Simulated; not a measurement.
Entries from a set of simulations; values are calculated unless marked as measured.

### Stack of 1T-ZnBrI under H-SiSi-F chair, shifted by two thirds of the diagonal in a perpendicular field

The cell holds 7 atoms: 1 I, 1 Zn, 1 Br, 1 F, 2 Si and 1 H. Cell: a = 3.854 Å, b = 3.854 Å, c = 28.150 Å, α = 90.0°, β = 90.0°, γ = 120.0°. Regions: layer 1: 1T-ZnBrI, 3 atoms (1 I, 1 Zn and 1 Br); layer 2: H-SiSi-F chair, 4 atoms (1 F, 2 Si and 1 H). Vacuum lies along c.

```
I Zn Br F Si H
1.0
     3.85433    0.00000    0.00000
    -1.92716    3.33795    0.00000
     0.00000    0.00000   28.15043
I Zn Br F Si H
1 1 1 1 2 1
Direct
  0.66667 0.33333 0.31971
  0.00000 0.00000 0.37810
  0.33333 0.66667 0.42850
  0.33333 0.66667 0.54396
  0.33333 0.66667 0.60120
  0.00000 0.00000 0.62679
  0.00000 0.00000 0.68029
```

```
method                                                  : plane-wave DFT, PBEsol-D3(BJ), built-in PAW (and 5 further levels or steps)
program                                                 : unnamed code
settings of one run                                     : cutoff 420 eV, 18×18×1 k-mesh, smearing width 0.02585 eV, 2 layers, PAW set soft 2
cost                                                    : 12 runs, 11 min in all on 4 threads of Arm Neoverse V1, shared host (the runs of this entry)
notes                                                   : The program’s warnings: xc potential rough in thin density. Semilocal functionals give gaps that are too small, and excitons are not included. The field series itself is without spin-orbit coupling.
gap without field                                       : 0.934 eV
ionisation energy, upper face                           : 4.09 eV
electron affinity, upper face                           : 3.15 eV
step between the vacuum levels                          : -1.66 eV
equivalent conductor thickness, atoms held              : 8.59 Å
equivalent conductor thickness, atoms relaxed           : 8.98 Å
largest split over 2k that stays linear in k at 0.2 V/Å : 0.326 eV Å
```

The induced dipole equals that of a perfect conductor 8.59 Å thick, while the outer atoms lie 10.15 Å apart; an out-of-plane ε follows only once a thickness t is chosen, by 1 − 1/ε = 8.59 Å / t. The two faces differ: the vacuum level above lies 1.66 eV lower than the one below.

[Logs are printed without paths, hosts, clocks, repeated set-up lines and the standing remarks that a program may print on its own settings, such as how far it seeks lower states.]

[Hosts, paths, dates, database ids (printed as entryN), source tags and the programs' standing remarks are cut or masked in the printed files.]

[Maps of the electrostatic potential energy from the program leave out the sawtooth potential of an applied field or a dipole correction, so their vacuum need not be flat; planar profiles and work functions include it.]
